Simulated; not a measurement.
# Adsorbates on Pd(100): work function and surface dipole (PBE, PAW set soft_1)

How does each adsorbate change the work function of Pd(100), and what dipole does that imply?

All values are computed: unnamed code, PBE, plane waves, PAW set soft_1, scalar-relativistic unless marked; slabs or sheets with vacuum, the vacuum level from the planar mean of the electrostatic potential. One adsorbate a cell on the upper face, with a dipole correction; the clean face is a 1×1 run at the same level, relaxed.

```
adsorbate  cell  area (Å²)  work function (eV)  change (eV)  dipole (D)
     CCH3   2x2       31.0                3.52        -1.56       +1.28
       CO   2x2       31.0                5.39        +0.31       -0.25
       CN   2x2       31.0                7.21        +2.13       -1.75
```

The changes run from -1.56 eV (CCH3) to +2.13 eV (CN).

**Worked step.** The Helmholtz relation is ΔΦ = −μ/(ε₀A), with μ the dipole of one cell along the outward normal; in working units μ (D) = −ΔΦ (eV) × A (Å²) / 37.7. For CN: −(+2.13) × 31.0 / 37.7 = -1.75 D. This is the whole change of the surface dipole, the metal's response included, and neighbouring dipoles weaken each other at these coverages.

Slabs of four or five layers; the site is the one reached from one start.

Wall times in the study that this comes from, which may hold more runs than are used here (PBE, cutoff 420 eV), all on 1 × NVIDIA GB200 with 8 threads of Arm Neoverse V2, shared host:

| run | formula | atoms | k-mesh | runs | wall time |
| --- | --- | --- | --- | --- | --- |
| relaxation of atoms and DOS | Pd | 5 | 14×14×1 | 3 | 3.1 to 3.3 s each |
| relaxation of atoms | H3Pd20C2 | 25 | 6×6×1 | 1 | 11 s |
| SCF, states at listed k-points and DOS | H3Pd20C2 | 25 | 8×8×1 | 1 | 9 s |
| relaxation of atoms | Pd20CO | 22 | 6×6×1 | 1 | 9 s |
| SCF, states at listed k-points and DOS | Pd20CO | 22 | 8×8×1 | 1 | 9.6 s |
| relaxation of atoms | Pd20CN | 22 | 6×6×1 | 1 | 22 s |
| SCF, states at listed k-points and DOS | Pd20CN | 22 | 8×8×1 | 1 | 9.4 s |

[Logs are printed without paths, hosts, clocks, repeated set-up lines and the standing remarks that a program may print on its own settings, such as how far it seeks lower states.]
